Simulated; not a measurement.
Computed results, one entry a study.

### BiN (model cell, started as zinc blende): from the cell to its phonons

The structure is cubic, space group F-43m (No. 216). Conventional cell: a = 5.480 Å, b = 5.480 Å, c = 5.480 Å, α = 90.00°, β = 90.00°, γ = 90.00°. Nearest to Bi lie 4 N at 2.37 Å. Nearest to N lie 4 Bi at 2.37 Å. Farther neighbours and most contacts between anions are not listed.

```
Bi N
1.0
     0.00000    2.74017    2.74017
     2.74017    0.00000    2.74017
     2.74017    2.74017    0.00000
Bi N
1 1
Direct
  0.00000 0.00000 0.00000
  0.25000 0.25000 0.25000
```

```
method                                                  : DFT PBEsol, scalar-relativistic, plane waves, PAW
program                                                 : unnamed code
settings of one run                                     : cutoff 420 eV, 16×16×16 k-mesh, 4×4×4 q-mesh, Methfessel-Paxton occupations, smearing width 0.2 eV
cost                                                    : 2 runs, 9.1 min in all on 4 threads of Arm Neoverse V1, shared host (the runs of this entry)
notes                                                   : The structure was built from a prototype and need not be the compound’s stable phase. The program’s warnings: eigensolver not converged, phonon interpolation lacks quadrupole term and vibrations at or below zero. With no gap, or one that is small against the smearing, the frequencies hang on the k mesh and the smearing, most of all near Kohn anomalies. Spin-orbit coupling is left out, which can matter for the heavy elements here. A phonon run warned that its eigensolver left some bands unconverged in a pass. The starting cell was built on a prototype and not taken from a measurement, so the phase need not exist. [rest of the remark cut]
space group (within 0.01 Å)                             : F-43m
volume per atom                                         : 20.6 Å³
electronic character                                    : no gap on this mesh
highest optical mode at the zone centre (no LO-TO term) : 310 cm⁻¹
lowest optical zone-centre mode                         : 310 cm⁻¹
lowest mode on the q mesh (acoustic modes at Γ apart)   : -107 cm⁻¹
highest frequency on the path or at a solved wavevector : 310 cm⁻¹
imaginary modes on the 4×4×4 q mesh                     : yes
```

Modes are clearly imaginary (beyond 10i cm⁻¹) at 6 of the 8 irreducible wavevectors, most at q = (0, -0.5, -0.5) (107.0i cm⁻¹), so this structure is not a minimum of the energy. The optical modes at Γ form one degenerate level at 310 cm⁻¹.

[Logs are printed without paths, hosts, clocks, repeated set-up lines and the standing remarks that a program may print on its own settings, such as how far it seeks lower states.]

[Hosts, paths, dates, database ids (printed as entryN), source tags and the programs' standing remarks are cut or masked in the printed files.]
